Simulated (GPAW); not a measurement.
# zinc-blende (ZnS)₁₋ₓ(CdS)ₓ at x = 0.75: the S K absorption edge, part 2 of 3

Aim: the S K edge in zinc-blende (ZnS)₁₋ₓ(CdS)ₓ at x = 0.75, one member of a composition series.

GPAW 26.7.0; X-ray absorption from dipole matrix elements to empty bands, plane-wave PAW PBE.

So far. Step 3 (Ground state of the crystal): The mesh shows a gap of 1.23 eV. The excited electron is kept all the same, so that all members of the series, with or without a gap, are treated alike.

## (5) Spectrum with XCH, S atom 2

The holes are 8.1 Å apart. In GPAW the data set carries the hole's charge, so charge=0 means a charged cell and charge=-1 a neutral one. The excited electron is kept in the cell, where it fills the lowest empty states and screens the hole. After the field has converged, empty bands are computed with the density fixed and the dipole matrix elements are summed.

The absorber has 1 Zn at 2.35 Å, 1 Cd at 2.51 Å and 2 Cd at 2.52 Å (distorted tetrahedral).

Input file xas.py:

```python
import numpy as np
from ase import Atoms
from ase.parallel import parprint, paropen
from gpaw import GPAW, PW, FermiDirac, Mixer, MixerDif, setup_paths
from gpaw.test import gen
setup_paths.insert(0, '.')
gen('S', name='fch1s', xcname='PBE', corehole=(1, 0, 1), write_xml=True)
from gpaw.mpi import world
world.barrier()

atoms = Atoms('CdSCdSCdSCdSZnSCdSZnSCdS',
    cell=[[0, 5.7175, 5.7175],
     [5.7175, 0, 5.7175],
     [5.7175, 5.7175, 0]],
    scaled_positions=[[0.996114, 0.0000211, 0.0024871],
     [0.1435191, 0.1180327, 0.118532],
     [0.9963625, 0.0029222, 0.4981347],
     [0.1261032, 0.1240283, 0.6243875],
     [0.9957967, 0.4992518, 0.0048804],
     [0.1435758, 0.6184863, 0.1193083],
     [0.9989242, 0.5011618, 0.4990865],
     [0.1241597, 0.6254606, 0.6266071],
     [0.4994775, 0.9988817, 0.0004869],
     [0.6119876, 0.1377001, 0.1112611],
     [0.5046056, 0.9980818, 0.4949982],
     [0.6168809, 0.1177466, 0.6445016],
     [0.4993183, 0.5000541, 0.0004509],
     [0.611603, 0.6368984, 0.1134236],
     [0.5022993, 0.4990807, 0.4977658],
     [0.618878, 0.6170866, 0.6445645]],
    pbc=True)
atoms.calc = calc = GPAW(legacy_gpaw=True, mode=PW(400, force_complex_dtype=True), xc='PBE', setups={1: 'fch1s'},
    kpts={'size': (3, 3, 3), 'gamma': True}, occupations=FermiDirac(0.04),
    charge=-1, mixer=Mixer(0.1, 5, 50), maxiter=150,
    convergence={'density': 0.0001, 'eigenstates': 1e-6}, txt='scf.txt')
energy = atoms.get_potential_energy() + calc.get_reference_energy()
ef = calc.get_fermi_level()
out = dict(energy=energy, fermi=ef, forces=atoms.get_forces().tolist())
parprint(f'all-electron energy {energy:.4f} eV, Fermi level {ef:.4f} eV')
ev = np.array([[calc.get_eigenvalues(k, s) for k in range(len(calc.get_ibz_k_points()))] for s in range(calc.get_number_of_spins())])
out['homo'], out['lumo'], out['counts'] = ev[ev < ef].max(), ev[ev > ef].min(), sorted(set((ev < ef).sum((0, 2)).tolist()))
out['filled'] = (ev[:, 0] < ef).sum(1).tolist()

from ase.units import Ha
from gpaw.xas import dipole_matrix_elements
nb = int(calc.get_number_of_electrons() / 2) + 191
top, nb = nb, nb + 8 + nb // 12
nscf = calc.fixed_density(kpts={'size': (4, 4, 4), 'gamma': True}, nbands=nb,
    convergence={'bands': top, 'eigenstates': 5e-3}, maxiter=60, txt='nscf.txt')
cell = atoms.cell.array
ops = [cell.T @ U.T @ np.linalg.inv(cell.T) for U in nscf.wfs.kd.symmetry.op_scc]
filled = [72]  # bands filled in the ground state, by spin
E = np.arange(-6, 30, 0.1)
fwhm = np.interp(E, [4, 25], [0.9, 3.5])
Y, X, zero, highest = 0, 0, 1e9, 1e9
for spin in range(nscf.get_number_of_spins()):
    wfs = nscf.wfs
    mine = wfs.bd.get_slice()  # this rank's bands
    A = dipole_matrix_elements(wfs.setups[1])
    eps = np.zeros((wfs.kd.nibzkpts, nb))
    d = np.zeros((3, A.shape[1], wfs.kd.nibzkpts, nb), complex)
    for kpt in wfs.kpt_u:
        if kpt.s == spin and 1 in kpt.P_ani:
            eps[kpt.k, mine] = kpt.eps_n * Ha
            d[:, :, kpt.k, mine] = (kpt.weight * wfs.nspins / 2) ** 0.5 * np.inner(A, kpt.P_ani[1])
    world.sum(eps)
    world.sum(d)
    T = np.einsum('amkn,bmkn->abkn', d, d.conj()).real
    T = sum(np.einsum('ai,ijkn,bj->abkn', R, T, R) for R in ops) / len(ops)
    empty = np.ones_like(eps, bool) & (np.arange(nb) >= filled[spin])
    zero, highest = min(zero, eps[empty].min()), min(highest, eps[:, top - 1].min())
    lines = [(eps, T, empty)] if spin == 0 else lines + [(eps, T, empty)]
for eps, T, empty in lines:
    f = np.einsum('aakn->akn', T).reshape(3, -1)
    x = eps.ravel() - zero
    w = np.interp(x, E, fwhm) / 2.35482
    g = np.exp(-0.5 * ((E[:, None] - x) / w) ** 2) / (w * (2 * np.pi) ** 0.5)
    Y = Y + (f * empty.ravel()) @ g.T
    X = X + (f * ~empty.ravel()) @ g.T
out.update(E=E.round(2).tolist(), xas=Y.tolist(), xes=X.tolist(), zero=zero, valid=highest - zero, nk=len(eps), nb=nb)
for i in range(0, len(E), 10):
    parprint(f'{E[i]:7.2f}', *(f'{v:10.3e}' for v in Y[:, i]))
import json
with paropen('out.json', 'w') as f:
    json.dump(out, f)
```

Started as:

```
> OMP_NUM_THREADS=1 mpirun -n 4 gpaw python xas.py
```

Numbers of over 12 decimals in the logs are rounded to 6 here.

Output:

```text
Input parameters:
  charge: -1
  convergence: {density: 0.0001,
                eigenstates: 1e-06}
  kpts: {gamma: True,
         size: (3, 3, 3)}
  maxiter: 150
  mixer: {backend: pulay,
          beta: 0.1,
          method: separate,
          nmaxold: 5,
          weight: 50}
  mode: {ecut: 400.0,
         force_complex_dtype: True,
         name: pw}
  occupations: {fixmagmom: False,
                name: fermi-dirac,
                width: 0.04}
  setups: {1: fch1s}
  xc: PBE

Initialize ...

[... PAW data sets ...]

Reference energy: -1095128.176676  # eV

Spin-paired calculation

[... convergence settings ...]
Symmetries present (total): 1
  [... symmetry matrices ...]

27 k-points: 3 x 3 x 3 Monkhorst-Pack grid
14 k-points in the irreducible part of the Brillouin zone
       k-points in crystal coordinates                weights
   0:     0.00000000    0.00000000    0.00000000          1/27
   1:     0.00000000    0.00000000    0.33333333          2/27
   2:     0.00000000    0.33333333   -0.33333333          2/27
   3:     0.00000000    0.33333333    0.00000000          2/27
   4:     0.00000000    0.33333333    0.33333333          2/27
   5:     0.33333333   -0.33333333   -0.33333333          2/27
   6:     0.33333333   -0.33333333    0.00000000          2/27
   7:     0.33333333   -0.33333333    0.33333333          2/27
   8:     0.33333333    0.00000000   -0.33333333          2/27
   9:     0.33333333    0.00000000    0.00000000          2/27
          ...
  13:     0.33333333    0.33333333    0.33333333          2/27

Wave functions: Plane wave expansion
  Cutoff energy: 400.000 eV
  Number of coefficients (min, max): 6789, 6855
  Pulay-stress correction: 0.000000 eV/Ang^3 (de/decut=0.000000)
  Using FFTW library
  Wavefunction extrapolation:
    Improved wavefunction reuse through dual PAW basis

Occupation numbers: Fermi-Dirac:
  width: 0.0400  # eV

Eigensolver
   Davidson(niter=2)

Densities:
  Coarse grid: 40*40*40 grid
  Fine grid: 80*80*80 grid
  Total Charge: 0.000000

Density mixing:
  Method: separate
  Backend: pulay
  Linear mixing parameter: 0.1
  old densities: 5
  Width of damping distribution: 1.1
  Damping of long wavelength oscillations: 50

[... Hamiltonian set-up ...]
Number of atoms: 16
Number of atomic orbitals: 104
Number of bands in calculation: 91
Number of valence electrons: 145
Bands to converge: occupied

... initialized

Initializing position-dependent things.

Density initialized from atomic densities
Creating initial wave functions:
  91 bands from LCAO basis set

                          Cd

                 Cd            Cd
                   Cd Zn     S
                   S
          Cd            Cd
                      S
               Zn
            S              S

                  S
                    S

           S

Atomic positions and initial magnetic moments

Positions:
   0 Cd     0.014341    5.709502    5.695402    ( 0.0000,  0.0000,  0.0000)
   1 S      1.352559    1.498277    1.495422    ( 0.0000,  0.0000,  0.0000)
   2 Cd     2.864793    8.544788    5.713410    ( 0.0000,  0.0000,  0.0000)
   3 S      4.279067    4.290931    1.430127    ( 0.0000,  0.0000,  0.0000)
   4 Cd     2.882376    5.721371    8.547940    ( 0.0000,  0.0000,  0.0000)
   5 S      4.218341    1.503040    4.357090    ( 0.0000,  0.0000,  0.0000)
   6 Cd     5.718920    8.564876    8.576742    ( 0.0000,  0.0000,  0.0000)
[...]
13 S      4.289966    4.145340    7.138307    ( 0.0000,  0.0000,  0.0000)
  14 Cd     5.699470    5.717872    5.725390    ( 0.0000,  0.0000,  0.0000)
  15 S      7.213490    7.223732    7.066628    ( 0.0000,  0.0000,  0.0000)

Unit cell:
           periodic     x           y           z      points  spacing
  1. axis:    yes    0.000000    5.717500    5.717500    40     0.1651
  2. axis:    yes    5.717500    0.000000    5.717500    40     0.1651
  3. axis:    yes    5.717500    5.717500    0.000000    40     0.1651

  Lengths:   8.085766   8.085766   8.085766
  Angles:   60.000000  60.000000  60.000000

Effective grid spacing dv^(1/3) = 0.1801

iter:   1   -67.213123
iter:   2   -64.873364   -0.91  -1.17
iter:   3   -61.200206   -0.96  -1.24
iter:   4   -61.183208   -2.12  -1.56
iter:   5   -61.135657c  -2.54  -1.56
iter:   6   -61.112246c  -3.01  -1.76
iter:   7   -61.086604c  -2.97  -2.35
iter:   8   -61.086143c  -3.47  -2.79
iter:   9   -61.085705c  -3.59  -2.85
iter:  10   -61.083992c  -4.69  -3.09
iter:  11   -61.083913c  -5.29  -3.39
iter:  12   -61.084034c  -5.43  -3.49
iter:  13   -61.083931c  -5.53  -3.64
iter:  14   -61.083930c  -6.46c -4.00
iter:  15   -61.083940c  -6.59c -4.12c

Converged after 15 iterations.

Dipole moment: (-26.952919, -21.586865, -17.439619) |e|*Ang

Energy contributions relative to reference atoms: (reference = -1095128.176676)

Kinetic:       +170.955301
Potential:     -156.615036
External:        +0.000000
XC:             -76.585962
Entropy (-ST):   -0.010542
Local:           +1.167029
SIC:             +0.000000
--------------------------
Free energy:    -61.089211
Extrapolated:   -61.083940

Showing only first 2 kpts
 Kpt  Band  Eigenvalues  Occupancy
  0    70      3.70917    2.00000
  0    71      3.71443    2.00000
  0    72      4.70296    2.00000
  0    73      6.39277    0.05604

  1    70      3.56590    2.00000
  1    71      3.57315    2.00000
  1    72      5.76584    1.99999
[...]
Fermi level: 6.25091

No gap
No difference between direct/indirect transitions

Forces in eV/Ang:
  0 Cd   -0.45778   -0.57550   -0.66216
  1 S    -0.23283    0.17360    0.22158
  2 Cd    0.61388    0.47060   -0.61289
  3 S    -0.00316    0.00400    0.02963
  4 Cd    0.66992   -0.57901    0.45643
  5 S    -0.02426    0.02671    0.02646
  6 Cd    0.05606   -0.09723   -0.05672
[...]
13 S     0.07212   -0.11060   -0.04562
 14 Cd   -0.03897    0.05968    0.09933
 15 S     0.01428    0.00497   -0.00727
Scalar-relativistic atomic PBE calculation for S (Sulfur, Z=16)
Core hole in 1s state (1s occupation: 1.0)
450 radial gridpoints.
|------------------------------------------------|
|------------------------------------------------|
[... the atom generator's iteration count ...]

Energy contributions:
-------------------------
Kinetic:     +308.185547
XC:           -20.950884
Potential:   -594.586668
-------------------------
Total:       -307.352006

state      eigenvalue         ekin         rmax
-----------------------------------------------
1s^1.0 :   -94.934283   126.064227        0.062
2s^2.0 :    -9.388817    20.721762        0.372
2p^6.0 :    -7.534702    20.423216        0.303
3s^2.0 :    -1.143740     3.483173        1.293
3p^4.0 :    -0.718992     2.793039        1.390
-----------------------------------------------
(units: Bohr and Hartree)

Generating PAW setup
Kinetic energy of the core from tauc = 290.824512
Cutoffs:
rc(s)=1.840
rc(p)=1.850
rc(d)=1.700
rc(vbar)=1.720
rc(comp)=1.430
rc(nct)=1.850

Kinetic energy of the core states: 290.047046
Charge: 1.0
Core electrons: 9.0
Valence electrons: 6.0
Pseudo-core charge: 0.024184
Shape function alpha=4.890
Pseudo-electron charge 6.375793
state    eigenvalue         norm
--------------------------------
3s(2) :    -1.143740     1.241181
*s    :    -0.143740
3p(4) :    -0.718992     0.967312
*p    :     0.281008
*d    :     0.000000
--------------------------------

Diagonalizing with gridspacing h=0.050

state   all-electron     PAW
-------------------------------
3s:      -1.143740    -1.144551
3p:      -0.718992    -0.719674
*d:                   -0.150764
*f:                   -0.016520
-------------------------------
all-electron energy -1095189.2606 eV, Fermi level 6.2509 eV
[...]
27.00  2.781e-06  2.752e-06  2.774e-06
  28.00  2.548e-06  2.514e-06  2.543e-06
  29.00  2.336e-06  2.304e-06  2.333e-06
```

Wall time 10 min (4 MPI ranks of Arm Neoverse V1, shared host); peak memory 0.86 GiB; 41 min of CPU time.

The S K spectrum, S atom 2, excited-electron core hole (neutral cell) (energy from the bottom of the conduction band, which holds the excited electron; intensity scaled to a mean of 1 over the first 20 eV):

```tsv
E (eV)	isotropic	ε ∥ x	ε ∥ y
-2.0	0.00	0.00	0.00
-1.5	0.00	0.00	0.00
-1.0	0.00	0.00	0.00
-0.5	0.00	0.00	0.00
0.0	0.01	0.01	0.01
0.5	0.08	0.08	0.07
1.0	0.24	0.25	0.23
1.5	0.61	0.64	0.57
2.0	1.17	1.23	1.08
2.5	1.71	1.71	1.74
3.0	1.94	1.88	2.07
3.5	1.80	1.80	1.83
4.0	1.61	1.63	1.60
4.5	1.44	1.42	1.49
5.0	1.17	1.16	1.17
5.5	1.31	1.33	1.28
6.0	1.72	1.75	1.67
6.5	1.74	1.76	1.70
7.0	1.38	1.38	1.37
7.5	1.12	1.11	1.14
8.0	1.00	0.99	1.01
8.5	0.91	0.92	0.91
9.0	0.84	0.84	0.83
9.5	0.70	0.70	0.69
10.0	0.54	0.54	0.53
10.5	0.45	0.45	0.44
11.0	0.47	0.48	0.46
11.5	0.56	0.56	0.55
12.0	0.68	0.69	0.68
12.5	0.84	0.84	0.83
13.0	1.01	1.01	1.02
13.5	1.17	1.17	1.18
14.0	1.27	1.26	1.29
14.5	1.29	1.28	1.31
15.0	1.24	1.24	1.26
15.5	1.15	1.14	1.16
16.0	1.03	1.03	1.04
16.5	0.92	0.92	0.92
17.0	0.83	0.83	0.82
17.5	0.76	0.76	0.75
18.0	0.71	0.71	0.70
18.5	0.69	0.69	0.68
19.0	0.69	0.69	0.68
19.5	0.70	0.70	0.70
20.0	0.73	0.73	0.73
20.5	0.76	0.76	0.76
21.0	0.79	0.78	0.79
21.5	0.81	0.81	0.82
22.0	0.83	0.83	0.84
22.5	0.86	0.85	0.87
23.0	0.90	0.89	0.91
23.5	0.95	0.95	0.96
24.0	1.02	1.02	1.03
24.5	1.09	1.09	1.10
25.0	1.15	1.15	1.15
25.5	1.19	1.19	1.19
26.0	1.21	1.21	1.21
26.5	1.20	1.20	1.19
27.0	1.17	1.17	1.16
27.5	1.12	1.13	1.12
28.0	1.07	1.08	1.06
28.5	1.02	1.03	1.01
29.0	0.98	0.99	0.97
```

Main maxima below 24 eV (height): 3.1 eV (1.95), 6.3 eV (1.81) and 14.4 eV (1.29). A K edge sees empty p states on the absorber.

The total-energy difference is 2483.77 eV. One term is added: -16.94 eV, since the hole is spin-paired here and a spin-polarised one costs that much less in the free atom (computed apart). The photon energy is then 2466.83 eV. The functional leaves an error of a few eV in such absolute values.

## (6) Cell without a hole, the energy reference

The absorbing element, whose data set is made anew, changes for the next run, so it gets a reference energy of its own.

Input file scf.py:

```python
import numpy as np
from ase import Atoms
from ase.parallel import parprint, paropen
from gpaw import GPAW, PW, FermiDirac, Mixer, MixerDif, setup_paths
from gpaw.test import gen
setup_paths.insert(0, '.')
gen('Zn', name='nch1s', xcname='PBE', corehole=(1, 0, 0), write_xml=True)
from gpaw.mpi import world
world.barrier()

atoms = Atoms('CdSCdSCdSCdSZnSCdSZnSCdS',
    cell=[[0, 5.7175, 5.7175],
     [5.7175, 0, 5.7175],
     [5.7175, 5.7175, 0]],
    scaled_positions=[[0.996114, 0.0000211, 0.0024871],
     [0.1435191, 0.1180327, 0.118532],
     [0.9963625, 0.0029222, 0.4981347],
     [0.1261032, 0.1240283, 0.6243875],
     [0.9957967, 0.4992518, 0.0048804],
     [0.1435758, 0.6184863, 0.1193083],
     [0.9989242, 0.5011618, 0.4990865],
     [0.1241597, 0.6254606, 0.6266071],
     [0.4994775, 0.9988817, 0.0004869],
     [0.6119876, 0.1377001, 0.1112611],
     [0.5046056, 0.9980818, 0.4949982],
     [0.6168809, 0.1177466, 0.6445016],
     [0.4993183, 0.5000541, 0.0004509],
     [0.611603, 0.6368984, 0.1134236],
     [0.5022993, 0.4990807, 0.4977658],
     [0.618878, 0.6170866, 0.6445645]],
    pbc=True)
atoms.calc = calc = GPAW(legacy_gpaw=True, mode=PW(400, force_complex_dtype=True), xc='PBE', setups={12: 'nch1s'},
    kpts={'size': (3, 3, 3), 'gamma': True}, occupations=FermiDirac(0.02),
    charge=0, mixer=Mixer(0.1, 5, 50), maxiter=150,
    convergence={'density': 0.0001, 'eigenstates': 1e-6}, txt='scf.txt')
energy = atoms.get_potential_energy() + calc.get_reference_energy()
ef = calc.get_fermi_level()
out = dict(energy=energy, fermi=ef, forces=atoms.get_forces().tolist())
parprint(f'all-electron energy {energy:.4f} eV, Fermi level {ef:.4f} eV')
ev = np.array([[calc.get_eigenvalues(k, s) for k in range(len(calc.get_ibz_k_points()))] for s in range(calc.get_number_of_spins())])
out['homo'], out['lumo'], out['counts'] = ev[ev < ef].max(), ev[ev > ef].min(), sorted(set((ev < ef).sum((0, 2)).tolist()))
out['filled'] = (ev[:, 0] < ef).sum(1).tolist()
import json
with paropen('out.json', 'w') as f:
    json.dump(out, f)
```

Started as:

```
> OMP_NUM_THREADS=1 mpirun -n 4 gpaw python scf.py
```

Output:

```text
Input parameters:
  convergence: {density: 0.0001,
                eigenstates: 1e-06}
  kpts: {gamma: True,
         size: (3, 3, 3)}
  maxiter: 150
  mixer: {backend: pulay,
          beta: 0.1,
          method: separate,
          nmaxold: 5,
          weight: 50}
  mode: {ecut: 400.0,
         force_complex_dtype: True,
         name: pw}
  occupations: {fixmagmom: False,
                name: fermi-dirac,
[...]
*s    :     0.780349
4p(0) :    -0.041035     1.007410
*p    :     0.958965
3d(10):    -0.372700     0.153765
*d    :     0.627300
--------------------------------

Diagonalizing with gridspacing h=0.050

state   all-electron     PAW
-------------------------------
4s:      -0.219651    -0.219820
4p:      -0.041035    -0.041071
3d:      -0.372700    -0.373322
*f:                    0.071886
-------------------------------
all-electron energy -1097673.0275 eV, Fermi level 4.2550 eV
[key lines of the parts left out:]
Converged after 14 iterations.
Dipole moment: (-26.797468, -21.326153, -17.143171) |e|*Ang
Free energy:    -50.704320
Fermi level: 4.25505
```

Elapsed: 90 s, on 4 MPI ranks; peak memory 0.38 GiB.

Reference energy: -1097673.028 eV with the cores included.

(Continued in part 3 of 3.)

[Banner, clock and machine lines of the logs are left out without a mark of their own.]

[Logs are printed without paths, hosts, clocks, repeated set-up lines and the standing remarks that a program may print on its own settings, such as how far it seeks lower states.]

[Hosts, paths, dates, database ids (printed as entryN), source tags and the programs' standing remarks are cut or masked in the printed files.]

[Lists of maxima count a maximum above −3 eV only where it reaches 4 % of the highest in the window and stands out from its surroundings by 2 % of it (1.5 % where it reaches 55 %); shoulders and weaker maxima are passed over, and of the rest the first, up to two pre-edge ones and the few strongest are named.]
